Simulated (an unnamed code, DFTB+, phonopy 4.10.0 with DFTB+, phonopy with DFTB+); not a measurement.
# NaGeCl3 (Pm-3m): cheap methods against DFT phonons, part 2 of 4

Wanted: phonons of NaGeCl3 (Pm-3m) from tight binding beside DFT.

unnamed code; DFT LDA, scalar-relativistic, plane waves, PAW (first level; the others are named where they enter).

So far. Step 4 (Relaxation): Little changed from the start: no atom moved by 0.005 Å and no cell edge by 0.1 %. Step 5 (Tight relaxation): Little changed from the start: no atom moved by 0.005 Å and no cell edge by 0.1 %.

The structure was built from a prototype and need not be the compound's stable phase.

## (6) Reference phonons by linear response

Linear response needs no supercell and no finite shift, so it serves as the reference. The response to a field is asked too, for the Born charges and infrared strengths. Its interpolated bands hold the LO-TO term, so only solved modes are compared with the displaced cells.

Contents of input.yaml:

```yaml
crystal:
  lattice:
    - [5.0573941247, 0.0, 0.0]
    - [0.0, 5.0573941247, 0.0]
    - [0.0, 0.0, 5.0573941247]
  atoms:
    - { symbol: Na, position: [0.0, 0.0, 0.0] }
    - { symbol: Ge, position: [0.5, 0.5, 0.5] }
    - { symbol: Cl, position: [0.5, 0.5, 0.0] }
    - { symbol: Cl, position: [0.5, 0.0, 0.5] }
    - { symbol: Cl, position: [0.0, 0.5, 0.5] }
kpoints:
  mp_grid: { grid: [6, 6, 6] }
hamiltonian:
  xc: lda
scf:
  occupations: { method: gaussian, width: 0.01 }
output:
  eigenvalues: true
phonons:
  method: dfpt
  qmesh: [2, 2, 2]
  temperatures: { t_max: 1000, t_step: 50 }
  qpath:
    path:
      - [[0.0, 0.0, 0.0], [0.0, 0.5, 0.0], [0.5, 0.5, 0.0], [0.0, 0.0, 0.0], [0.5, 0.5, 0.5], [0.0, 0.5, 0.0]]
      - [[0.5, 0.5, 0.5], [0.5, 0.5, 0.0]]
    npoints: 12
```

Run with:

```sh
$ dft run input.yaml --threads 2 --pin off --max-ram 5120MiB --backend cpu --events-out ev --progress --plain --runs-dir out
```

Numbers of over 12 decimals in the logs are rounded to 6 here.

Output:

```text
[...]
Crystal: 5 atoms, lattice volume = 129.354 Å³
Basis set: ecut = 420 eV, 2517 PW (Γ), exchange–correlation on 72×72×72 points (8 copies of the dense FFT grid, shifted against one another)
Bands: 27, of which v1, the nominal top of the filled ones, is band 22 counted from 1 (21 counted from 0)
Symmetry: 48 space group operations
k-points: 20 of 216
[...]
SCF iter   1: F=—  HF=-8819.739450 eV  |F-HF|=—  |Δ(HF+E_count)|=         —  Δρ=5.41e-3  dr2=2.85e-2  ethr=1.77e-3  ⟨swp⟩=6.7  Hψ=2385  notcnv=0
[...]
SCF iter  10: F=-8819.724756 eV  HF=-8819.724756 eV  |F-HF|=5.46e-12  |Δ(HF+E_count)|=  6.91e-11  Δρ=7.40e-8  dr2=7.96e-12  ethr=1.00e-12  ⟨swp⟩=9.0  Hψ=2820  notcnv=0
[...]
SCF 1 converged in 10 iterations: F = -8819.724756 eV  dr2 = 7.96e-12
[...]
SCF iter   5: F=-8819.724756 eV  HF=-8819.724756 eV  |F-HF|=3.64e-12  |Δ(HF+E_count)|=  1.64e-11  Δρ=5.09e-8  dr2=1.46e-12  ethr=1.00e-12  ⟨swp⟩=2.3  Hψ=1066  notcnv=0
SCF 2 converged in 5 iterations: F = -8819.724756 eV  dr2 = 1.46e-12
k-points: 40 of 216 (irreducible under 8 space group operations, time reversal used)
[...]
SCF iter   4: F=-8819.724756 eV  HF=-8819.724756 eV  |F-HF|=6.91e-11  |Δ(HF+E_count)|=  7.64e-11  Δρ=2.78e-7  dr2=7.60e-11  ethr=1.00e-12  ⟨swp⟩=8.7  Hψ=3646  notcnv=0
SCF 3 converged in 4 iterations: F = -8819.724756 eV  dr2 = 7.60e-11
NSCF: frozen V_eff on 4 k-points
DFPT response loops at Γ: preconditioner auto → none (the input reference at scf.mixing.eps_inf says where Resta's filter doesn't serve); β = 0.50; Broyden in place of MSR1
── the response to a field inside a basis, on 12×12×12 k-points: an SCF that follows is theirs, and a resumed run solves both again ──
Bands: 23, of which v1, the nominal top of the filled ones, is band 22 counted from 1 (21 counted from 0)
k-points: 56
[...]
Eigensolver: Dense (56 Hₖ)
SCF iter   1: F=—  HF=-8819.730490 eV  |F-HF|=—  |Δ(HF+E_count)|=         —  Δρ=3.49e-4  dr2=1.25e-4  ethr=1.00e-1
[...]
SCF iter   5: F=-8819.730452 eV  HF=-8819.730452 eV  |F-HF|=1.22e-8  |Δ(HF+E_count)|=   8.31e-8  Δρ=3.63e-6  dr2=3.54e-8  ethr=4.26e-10
SCF 1 converged in 5 iterations: F = -8819.730452 eV  dr2 = 3.54e-8
[...]
SCF converged after 10 iterations
Free energy (F): -8819.724756 eV
[...]
Internal energy: -8819.724756 eV  (E = F + TS)
E sigma→0 (E₀):  -8819.724756 eV
Fermi energy:    5.066169 eV
[...]
--- Band table (eV; the first three rows and the last of 20) ---
  k-point 0: bands = [... 18 lower, 0.8386, 0.9262, 0.9262, 0.9262, 5.3453, 9.4337, 9.4337, 9.5341, ... 1 higher]
  k-point 1: bands = [... 18 lower, 0.7879, 0.9014, 0.9014, 0.9696, 5.6656, 9.2524, 9.4590, 9.5649, ... 1 higher]
  k-point 2: bands = [... 18 lower, 0.6902, 0.9008, 0.9008, 1.5787, 6.4358, 7.4448, 8.6011, 9.6925, ... 1 higher]
  k-point 19: bands = [... 18 lower, 1.5513, 1.5513, 1.5513, 5.0055, 5.1278, 5.1278, 5.1278, 6.2908, ... 1 higher]
--- Phonons (Γ-DFPT): 4 representative perturbations + reference (Σ response iterations 12) ---
  ASR residual: 4.375e-5 → 0.000e0 eV/Å²; symmetrization residual: 4.823e-6 eV/Å²
  ASR residual per site (eV/Å²): 4.37e-5 1.23e-5 3.07e-5 3.07e-5 3.07e-5
  Γ frequencies (cm⁻¹): -101.43 -101.43 -101.43 -15.24 -15.24 -15.24 0.00 0.00 0.00 5.26 5.26 5.26 77.30 77.30 77.30
  Unit cell's response to a homogeneous field: 3 representative field directions (Σ response iterations 18)
  ε∞ (high-frequency dielectric tensor):
        9.599263     0.000000     0.000000
        0.000000     9.599263     0.000000
        0.000000     0.000000     9.599263
  ε⁰ (static dielectric tensor): not given — the deck does not say what the cell's rigid motions are, and on a molecule in a box or a wire the rigid rotations would enter the sum over the modes at Γ. For a crystal or a slab, whose only rigid motions are the translations, set phonons.rigid_motions: translations.
  Born effective charges Z* (e; rows j = field, columns β = displacement):
    site 0:
         1.31934   -0.00000    0.00000
        -0.00000    1.31934    0.00000
         0.00000    0.00000    1.31934
    site 1:
         5.14876    0.00000   -0.00000
        -0.00000    5.14876    0.00000
         0.00000   -0.00000    5.14876
    site 2:
        -0.51077   -0.00000    0.00000
         0.00000   -0.51077    0.00000
         0.00000    0.00000   -5.44656
    site 3:
        -0.51077    0.00000    0.00000
         0.00000   -5.44656    0.00000
        -0.00000    0.00000   -0.51077
    site 4:
        -5.44656    0.00000    0.00000
        -0.00000   -0.51077    0.00000
         0.00000    0.00000   -0.51077
  Z* charge neutrality: 1.007e-3 e pre-enforcement
  solved inside a basis spanned on the 6×6×6 k-mesh, on 12×12×12 k-points transformed towards the longest dipole: ε∞ is read to err by 3.0e-2, Z* by 2.0e-2 e; Z* is corrected for what the basis lacks
  optical modes at Γ without the LO–TO term, one row a degenerate level:
      ω (cm⁻¹)  modes    IR ((D/Å)²/amu)
       -101.43      3             2.1276
        -15.24      3            58.8261
          5.26      3             0.0000
         77.30      3            28.4855
  optical modes at Γ + LO–TO along q̂ = [1.0000, 0.0000, 0.0000]:
      ω (cm⁻¹)  modes    IR ((D/Å)²/amu)
       -101.43      2             1.4184
       -100.32      1             0.0235
        -15.24      2            39.2174
          5.26      3             0.0000
         61.56      1             0.1058
         77.30      2            18.9904
        230.08      1            29.6837
  optical modes at Γ + LO–TO along q̂ = [0.0000, 1.0000, 0.0000]:
      ω (cm⁻¹)  modes    IR ((D/Å)²/amu)
       -101.43      2             1.4184
       -100.32      1             0.0235
        -15.24      2            39.2174
          5.26      3             0.0000
         61.56      1             0.1058
         77.30      2            18.9904
        230.08      1            29.6837
  optical modes at Γ + LO–TO along q̂ = [0.0000, 0.0000, 1.0000]:
      ω (cm⁻¹)  modes    IR ((D/Å)²/amu)
       -101.43      2             1.4184
       -100.32      1             0.0235
        -15.24      2            39.2174
          5.26      3             0.0000
         61.56      1             0.1058
         77.30      2            18.9904
        230.08      1            29.6837
--- Phonons (arbitrary-q DFPT): 4 irreducible q on the 2×2×2 mesh ---
  q = [0.0000, 0.0000, 0.0000] (star 1, of the zone-centre solve; hermiticity 9.63e-6, symmetrization 2.61e-11): -101.43 -101.43 -101.43 -15.24 -15.24 -15.24 -0.00 0.00 0.00 5.26 5.26 5.26 77.30 77.30 77.30
  q = [0.0000, 0.0000, -0.5000] (star 3, 9 solved perturbations in 504 linear systems a pass and spin channel, the states on 64 of 216 k-point pairs; hermiticity 1.09e-6, symmetrization 4.11e-13): -88.44 -88.44 -27.76 -27.76 49.07 61.44 66.55 66.55 66.78 77.65 77.65 84.36 84.36 189.94 269.48
[...]
sum rule: each row above includes the acoustic sum rule's correction from the zone centre's row sums; it moved no ω² by more than (0.72 cm⁻¹)²
  mesh force constants: q→R imaginary residual 7.40e-18; ASR residual 4.375e-5 → 0.000e0 eV/Å²; symmetrization residual 6.217e-15 eV/Å²
  interpolated dispersion: 75 rows × 15 modes
  density of states and harmonic sums: on the 12×12×12 q-mesh, interpolated from the force constants of a 2×2×2 supercell (with the dipole–dipole term)
  largest difference from the sums on the solved wave vectors: F 1.27e-1 eV, S 1.40e-4 and C_V 5.95e-5 eV/K
  zero-point energy: 0.077510 eV/cell   skipped modes (ω ≤ 0): 425, of them read as no rigid motion or as one in doubt: 422 (5.021e0 modes/cell left out, lowest -101.43 cm⁻¹)   left out of the sums: 3.35e-1 of the cell's modes: C_V's classical limit lies that fraction below 3 k_B per atom; for a crystal, a wire or a layer, F and S can be off by more, and a phonons.interpolated_qmesh denser along its periods is the remedy for the sampling
```

It took 88 s on 2 threads of AMD EPYC 9R45, shared host; peak memory 1 GiB.

Worked out from the results:

```
sum-rule residual before enforcement                               : 4.37e-5 eV/Å²
miss of the charge sum rule                                        : 0.001007 e
estimated error of the dielectric tensor                           : 0.03007
estimated error of the Born charges                                : 0.02033 e
lowest frequency on the path                                       : -101.4 cm⁻¹
share of modes beyond 3i cm⁻¹ on the dense interpolated mesh       : 0.3318
highest optical zone-centre mode (no LO-TO term)                   : 77.3 cm⁻¹
lowest optical zone-centre mode                                    : -101.4 cm⁻¹
mean high-frequency dielectric constant                            : 9.599
largest Born charge in size (third of the trace)                   : 5.149 e
highest mode moved by the LO-TO term                               : 230.1 cm⁻¹
lowest mode on the q mesh (acoustic ones at the zone centre apart) : -101.4 cm⁻¹
```

Frequencies (cm⁻¹) at each irreducible wavevector; negative means imaginary. Frequencies by wavevector:

| q (fractions) | star | mode 1 | mode 2 | mode 3 | mode 4 | mode 13 | mode 14 | mode 15 |
| --- | --- | --- | --- | --- | --- | --- | --- | --- |
| 0 0 0 | 1 | -101.4 | -101.4 | -101.4 | -15.24 | 77.3 | 77.3 | 77.3 |
| 0 0 -0.5 | 3 | -88.44 | -88.44 | -27.76 | -27.76 | 84.36 | 189.9 | 269.5 |
| 0 -0.5 -0.5 | 3 | -86.26 | -86.26 | -80.76 | -76.28 | 191.9 | 248 | 274.5 |
| -0.5 -0.5 -0.5 | 1 | -90.09 | -90.09 | -90.09 | -80.78 | 247.4 | 247.4 | 280.9 |

No LO-TO term; unit eigenvectors of the mass-weighted matrix. The modes at Γ (shares of kinetic energy by element, %) (negative means imaginary):

| mode | frequency (cm⁻¹) | symmetry | Na % | Ge % | Cl % |
| --- | --- | --- | --- | --- | --- |
| 1 | -101.4 | T1u | 69 | 0 | 31 |
| 2 | -101.4 | T1u | 69 | 0 | 31 |
| 3 | -101.4 | T1u | 69 | 0 | 31 |
| 4 | -15.2 | T1u | 11 | 1 | 88 |
| 5 | -15.2 | T1u | 11 | 1 | 88 |
| 6 | -15.2 | T1u | 11 | 1 | 88 |
| 7 | 0.0 | T1u | 11 | 36 | 53 |
| 8 | 0.0 | T1u | 11 | 36 | 53 |
| 9 | 0.0 | T1u | 11 | 36 | 53 |
| 10 | 5.3 | T2u | 0 | 0 | 100 |
| 11 | 5.3 | T2u | 0 | 0 | 100 |
| 12 | 5.3 | T2u | 0 | 0 | 100 |
| 13 | 77.3 | T1u | 8 | 63 | 29 |
| 14 | 77.3 | T1u | 8 | 63 | 29 |
| 15 | 77.3 | T1u | 8 | 63 | 29 |

Displacements in mode 2 (-101.4 cm⁻¹), the largest set to 1:
```
Na1  0.00  0.38  1.00
Ge2  0.00  0.00 -0.01
Cl3  0.00 -0.14  0.11
Cl4  0.00  0.04 -0.37
Cl5  0.00 -0.14 -0.37
```

Displacements in mode 5 (-15.2 cm⁻¹), the largest set to 1:
```
Na1  0.01 -0.47 -0.01
Ge2  0.00 -0.09  0.00
Cl3  0.01 -0.26  0.01
Cl4  0.01  1.00  0.00
Cl5 -0.02 -0.26  0.00
```

Transverse modes; imaginary modes left out. Infrared lines, with heights relative to the strongest:

| position (cm⁻¹) | label | IR intensity ((D/Å)²/amu), degenerate modes summed, relative |
| --- | --- | --- |
| 5 | T2u | 0.0 |
| 77 | T1u | 100 |

The lowest mode on the 2×2×2 mesh, acoustic ones at Γ apart, is imaginary, 101i cm⁻¹.

## (7) Forces on displaced supercells, DFTB+ GFN1-xTB

Moving one atom of a 2×2×2 supercell by 0.01 Å and reading all forces gives a row of force constants; symmetry keeps the number of cells small. Extended tight binding keeps a minimal basis and fitted matrix elements, to save cost against DFT; its parameters were fitted to molecules.

This step: GFN1-xTB tight binding, periodic (DFTB+ 25.1).

Contents of forces.py:

```python
import os
import numpy as np
from ase.io import read, write
from ase.units import Rydberg
from ase.calculators.dftb import Dftb
from glob import glob

def calculator(label):
    return Dftb(label=label, directory=label, kpts={'size': (3, 3, 3), 'gamma': True}, Hamiltonian_='xTB', Hamiltonian_Method='GFN1-xTB', Hamiltonian_SCCTolerance=1e-8, Hamiltonian_MaxSCCIterations=200, Hamiltonian_Filling='Fermi { Temperature [K] = 1160 }', Hamiltonian_Mixer='Broyden { MixingParameter = 0.1 }')

forces = []
for name in sorted(glob('POSCAR-*')):
    atoms = read(name, format='vasp')
    atoms.calc = calculator(name.replace('POSCAR', 'disp'))
    forces.append(atoms.get_forces())
    print(name, 'energy', round(atoms.get_potential_energy(), 6), 'eV  largest force', round(float(abs(forces[-1]).max()), 5), 'eV/A', flush=True)
np.save('forces.npy', np.array(forces))
```

Contents of POSCAR:

```
Na Ge Cl
 1.0000000000000000
     5.0573941246813279    0.0000000000000000   -0.0000000000000000
     0.0000000000000000    5.0573941246813279    0.0000000000000000
     0.0000000000000000    0.0000000000000000    5.0573941246813279
 Na  Ge  Cl 
   1   1   3
Direct
 -0.0000000000000000 -0.0000000000000000  0.0000000000000000
  0.5000000000000000  0.5000000000000000  0.5000000000000000
  0.5000000000000000  0.5000000000000000 -0.0000000000000000
  0.5000000000000000 -0.0000000000000000  0.5000000000000000
  0.0000000000000000  0.5000000000000000  0.5000000000000000
```

Contents of displace.py:

```python
import phonopy
from phonopy.interface.calculator import read_crystal_structure, write_supercells_with_displacements
cell, info = read_crystal_structure('POSCAR', interface_mode='vasp')
ph = phonopy.Phonopy(cell, supercell_matrix=[2, 2, 2], primitive_matrix='P')
ph.generate_displacements(distance=0.01)
write_supercells_with_displacements('vasp', ph.supercell, ph.supercells_with_displacements)
ph.save('phonopy_disp.yaml')
print(len(ph.supercells_with_displacements), 'displaced supercells of', len(ph.supercell), 'atoms')
```

Run with:

```sh
$ python displace.py
$ OMP_NUM_THREADS=2 python forces.py
```

Output:

```text
POSCAR-001 energy -3257.306385 eV  largest force 0.02208 eV/A
POSCAR-002 energy -3257.3064 eV  largest force 0.02438 eV/A
POSCAR-003 energy -3257.306209 eV  largest force 0.05204 eV/A
```

The largest force components lie between 0.022 and 0.052 eV/Å.

## (8) From forces to phonons, DFTB+ GFN1-xTB

Forces over shifts give the constants, symmetry fills in the rest, and the drift of the forces is removed so that the acoustic modes vanish at Γ. Only wavevectors that fit the supercell are exact.

Contents of phonons.py:

```python
import numpy as np
import phonopy

ph = phonopy.load('phonopy_disp.yaml', produce_fc=False, is_nac=False)
f = np.load('forces.npy')
ph.forces = f - f.mean(axis=1, keepdims=True)
ph.produce_force_constants()
ph.symmetrize_force_constants()
ph.run_mesh([2, 2, 2], is_gamma_center=True)
m = ph.get_mesh_dict()
for q, w, x in zip(m['qpoints'], m['weights'], m['frequencies']):
    print('q', np.round(q, 4), 'weight', w, 'THz', np.round(x, 3))
ph.run_mesh([15, 15, 15], is_gamma_center=True)
ph.run_thermal_properties(temperatures=[100, 300], cutoff_frequency=0.05)
for t, F, S, C in zip(*ph.thermal_properties.thermal_properties):
    print(f'T {t:.0f} K  F {F:.3f} kJ/mol  S {S:.3f} J/K/mol  Cv {C:.3f} J/K/mol')
```

Run with:

```sh
$ python phonons.py
```

Output:

```text
<dir> DeprecationWarning: get_mesh_dict() is deprecated. Use the mesh property to access the Mesh result object; its qpoints, weights, frequencies, eigenvectors, and group_velocities attributes replace the dict keys.
  m = ph.get_mesh_dict()
q [0. 0. 0.] weight 1 THz [-6.027 -6.027 -6.027 -3.068 -3.068 -3.068 -1.303 -1.303 -1.303 -0.
 -0.     0.     2.558  2.558  2.558]
q [-0.5  0.   0. ] weight 3 THz [-6.492 -5.69  -5.69  -4.522 -3.152 -2.524 -2.524 -0.832 -0.832  1.482
  1.482  1.509  2.368  2.368  8.663]
q [-0.5 -0.5  0. ] weight 3 THz [-6.65  -6.65  -5.441 -4.41  -4.41  -4.098 -2.179 -2.179 -1.396  1.014
  1.014  1.281  2.442  8.548  8.682]
q [-0.5 -0.5 -0.5] weight 1 THz [-6.502 -6.502 -6.502 -4.234 -4.234 -4.234 -4.019 -4.019 -4.019  1.498
  1.498  1.498  8.585  8.585  8.677]
T 100 K  F 1.619 kJ/mol  S 47.998 J/K/mol  Cv 39.415 J/K/mol
T 300 K  F -13.631 kJ/mol  S 97.191 J/K/mol  Cv 48.196 J/K/mol
```

Numbers from this step:

| Quantity | Value |
| --- | --- |
| share of modes beyond 3i cm⁻¹ on the dense interpolated mesh | 0.6 |
| lowest frequency on the path | -221.8 cm⁻¹ |
| highest optical zone-centre mode (no LO-TO term) | 85.34 cm⁻¹ |
| lowest optical zone-centre mode | -201.0 cm⁻¹ |
| lowest mode on the q mesh (acoustic ones at the zone centre apart) | -221.8 cm⁻¹ |

No LO-TO term; unit eigenvectors of the mass-weighted matrix. The modes at Γ (shares of kinetic energy by element, %) (negative means imaginary):

| mode | frequency (cm⁻¹) | symmetry | Na % | Ge % | Cl % |
| --- | --- | --- | --- | --- | --- |
| 1 | -201.0 | T1u | 0 | 14 | 86 |
| 2 | -201.0 | T1u | 0 | 14 | 86 |
| 3 | -201.0 | T1u | 0 | 14 | 86 |
| 4 | -102.3 | T1u | 80 | 0 | 20 |
| 5 | -102.3 | T1u | 80 | 0 | 20 |
| 6 | -102.3 | T1u | 80 | 0 | 20 |
| 7 | -43.4 | T2u | 0 | 0 | 100 |
| 8 | -43.4 | T2u | 0 | 0 | 100 |
| 9 | -43.4 | T2u | 0 | 0 | 100 |
| 10 | 0.0 | T1u | 11 | 36 | 53 |
| 11 | 0.0 | T1u | 11 | 36 | 53 |
| 12 | 0.0 | T1u | 11 | 36 | 53 |
| 13 | 85.3 | T1u | 8 | 50 | 42 |
| 14 | 85.3 | T1u | 8 | 50 | 42 |
| 15 | 85.3 | T1u | 8 | 50 | 42 |

Displacements in mode 1 (-201.0 cm⁻¹), the largest set to 1:
```
Na1  0.00  0.00  0.05
Ge2  0.00  0.02 -0.30
Cl3  0.00  0.02  1.00
Cl4  0.00 -0.07 -0.21
Cl5  0.00  0.02 -0.21
```

Displacements in mode 6 (-102.3 cm⁻¹), the largest set to 1:
```
Na1  0.15  1.00  0.09
Ge2  0.00  0.01  0.00
Cl3 -0.04 -0.26 -0.01
Cl4 -0.04 -0.14 -0.02
Cl5 -0.02 -0.26 -0.02
```

Frequencies (cm⁻¹) at each irreducible wavevector; negative means imaginary. Frequencies by wavevector:

| q (fractions) | star | mode 1 | mode 2 | mode 3 | mode 4 | mode 13 | mode 14 | mode 15 |
| --- | --- | --- | --- | --- | --- | --- | --- | --- |
| 0 0 0 | 1 | -201 | -201 | -201 | -102.3 | 85.34 | 85.34 | 85.34 |
| -0.5 0 0 | 3 | -216.6 | -189.8 | -189.8 | -150.8 | 78.99 | 78.99 | 289 |
| -0.5 -0.5 0 | 3 | -221.8 | -221.8 | -181.5 | -147.1 | 81.47 | 285.1 | 289.6 |
| -0.5 -0.5 -0.5 | 1 | -216.9 | -216.9 | -216.9 | -141.2 | 286.4 | 286.4 | 289.4 |

Phonopy, no LO-TO term. The phonon branches at the labelled points (cm⁻¹):

| point | branch 1 | branch 2 | branch 3 | branch 4 | branch 12 | branch 13 | branch 14 | branch 15 |
| --- | --- | --- | --- | --- | --- | --- | --- | --- |
| Γ | -201 | -201 | -201 | -102 | 0 | 85 | 85 | 85 |
| halfway | -196 | -196 | -168 | -135 | 64 | 84 | 84 | 170 |
| X | -217 | -190 | -190 | -151 | 50 | 79 | 79 | 289 |
| halfway | -219 | -186 | -167 | -150 | 53 | 81 | 170 | 288 |
| M | -222 | -222 | -182 | -147 | 43 | 82 | 285 | 290 |
| halfway | -191 | -169 | -166 | -133 | 63 | 83 | 168 | 172 |
| Γ | -201 | -201 | -201 | -102 | 0 | 85 | 85 | 85 |
| halfway | -166 | -166 | -163 | -128 | 64 | 168 | 168 | 172 |
| R | -217 | -217 | -217 | -141 | 50 | 286 | 286 | 289 |
| halfway | -219 | -163 | -163 | -149 | 57 | 169 | 171 | 288 |
| X | -217 | -190 | -190 | -151 | 50 | 79 | 79 | 289 |
| jump to R | -217 | -217 | -217 | -141 | 50 | 286 | 286 | 289 |
| halfway | -219 | -219 | -158 | -145 | 51 | 170 | 286 | 289 |
| M | -222 | -222 | -182 | -147 | 43 | 82 | 285 | 290 |

The phonon density of states has structure finer than the step of the table below, so its rows give means over 20 cm⁻¹, whole bins alone (the curve runs from -230 to 304 cm⁻¹). Peaks (cm⁻¹: height): Cl -169.3: 0.0246, -129.0: 0.0443, 49.0: 0.104, 102.7: 0.0383, 190.1: 0.0540, 253.9: 0.0517, 284.1: 0.0548; Ge -145.8: 0.0494, 79.2: 0.0480, 102.7: 0.0175; Na -216.4: 0.0520, -202.9: 0.0515, -172.7: 0.0452, -135.7: 0.0285, -102.2: 0.0238.

Phonopy on the run's constants, 11x11x11 mesh, Gaussian sigma 3.8 cm-1. The phonon density of states by wavenumber; means over each step; values in 1/cm⁻¹/cell:

| wavenumber (cm⁻¹) | Cl | Ge | Na |
| --- | --- | --- | --- |
| -200 | 0.00675 | 0.00113 | 0.0270 |
| -180 | 0.0174 | 0.00370 | 0.0206 |
| -160 | 0.0142 | 0.00849 | 0.00664 |
| -140 | 0.0284 | 0.0430 | 0.0193 |
| -120 | 0.0368 | 0.0237 | 0.00850 |
| -100 | 0.0271 | 0.00553 | 0.0200 |
| -80 | 0.0221 | 0.00433 | 0.0103 |
| -60 | 0.0239 | 0.00407 | 0.00274 |
| -40 | 0.0252 | 0.00197 | 6.7e-4 |
| -20 | 0.00825 | 7.1e-4 | 1.4e-4 |
| 0 | 8.6e-4 | 1.6e-4 | 5.9e-5 |
| 20 | 0.0106 | 0.00249 | 9.3e-4 |
| 40 | 0.0602 | 0.00559 | 0.00415 |
| 60 | 0.0551 | 0.00786 | 0.00167 |
| 80 | 0.0128 | 0.0270 | 9.7e-4 |
| 100 | 0.0179 | 0.00849 | 6.0e-5 |
| 120 | 0.00108 | 4.9e-4 | 7.0e-7 |
| 140 | 0 | 0 | 0 |
| 160 | 0 | 0 | 0 |
| 180 | 0.0130 | 4.0e-4 | 2.5e-6 |
| 200 | 0.0134 | 4.2e-4 | 2.6e-6 |
| 220 | 0 | 0 | 0 |
| 240 | 0.00773 | 3.4e-5 | 7.0e-7 |
| 260 | 0.0194 | 8.6e-5 | 2.6e-6 |
| 280 | 0.0250 | 6.6e-6 | 4.8e-6 |

The thermal lines of the log leave the imaginary modes out and are not taken as results.

The top of the spectrum, reached at another wavevector, goes from 281 cm⁻¹ in the first level to 290 cm⁻¹ in the same cell, which was relaxed with LDA and not with GFN1-xTB.

[end of part 2 of 4]

[Host names and launcher messages were left out of these logs when they were recorded.]

[Logs are printed without paths, hosts, clocks, repeated set-up lines and the standing remarks that a program may print on its own settings, such as how far it seeks lower states.]

[Hosts, paths, dates, database ids (printed as entryN), source tags and the programs' standing remarks are cut or masked in the printed files.]
